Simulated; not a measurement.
```xyz
27
Lattice="2.889 0.000 0.000 -1.445 2.502 0.000 0.000 0.000 80.358" Properties=species:S:1:pos:R:3 subject="I(V) of Ag(111) / 4.5 Å / 5 layers Al(111) / 5.5 Å / Ag(111)" method="plane-wave DFT, PBE, PAW files; density and current solved under bias between two reservoirs (Landauer), atoms on ideal sites; PAW set soft_1" program="unnamed code" settings_of_one_run="cutoff 420 eV, 8×8×1 k-mesh, Fermi-Dirac occupations, smearing width 0.1 eV, lead face Ag(111), film Al(111), film layers 5, gap left 4.5 Å, gap right 5.5 Å, PAW set soft 1" cost="2 runs, 7.7 min in all on 4 threads of Intel Xeon Platinum 8559C (Emerald Rapids), shared host (the runs of this entry)" notes="The program’s warnings: xc potential rough in thin density. On every other k-point the current with the probe differs by up to 2.5 % (at 0.5 V), a sign, though no proof, that the mesh serves." conductance_at_0_v_with_the_probe="3.3e13 S/m²" current_density_at_0p5_v_with_the_probe="1.65e13 A/m²" voltage_drop_at_0p5_v_with_the_probe="0.489 V"
Ag    0.000    0.000    7.000
Ag    0.000    1.668    9.359
Ag    1.445    0.834   11.718
Ag    0.000    0.000   14.078
Ag    0.000    1.668   16.437
Ag    1.445    0.834   18.796
Ag    0.000    0.000   21.155
Ag    0.000    1.668   23.514
Ag    1.445    0.834   25.873
Ag    0.000    0.000   28.233
Ag    0.000    1.668   30.592
Al    1.445    0.834   35.092
Al    0.000    0.000   37.385
Al    0.000    1.668   39.679
Al    1.445    0.834   41.972
Al    0.000    0.000   44.266
Ag    0.000    0.000   49.766
Ag    0.000    1.668   52.125
Ag    1.445    0.834   54.484
Ag    0.000    0.000   56.843
Ag    0.000    1.668   59.203
Ag    1.445    0.834   61.562
Ag    0.000    0.000   63.921
Ag    0.000    1.668   66.280
Ag    1.445    0.834   68.639
Ag    0.000    0.000   70.998
Ag    0.000    1.668   73.358
```

[Logs are printed without paths, hosts, clocks, repeated set-up lines and the standing remarks that a program may print on its own settings, such as how far it seeks lower states.]

[Hosts, paths, dates, database ids (printed as entryN), source tags and the programs' standing remarks are cut or masked in the printed files.]
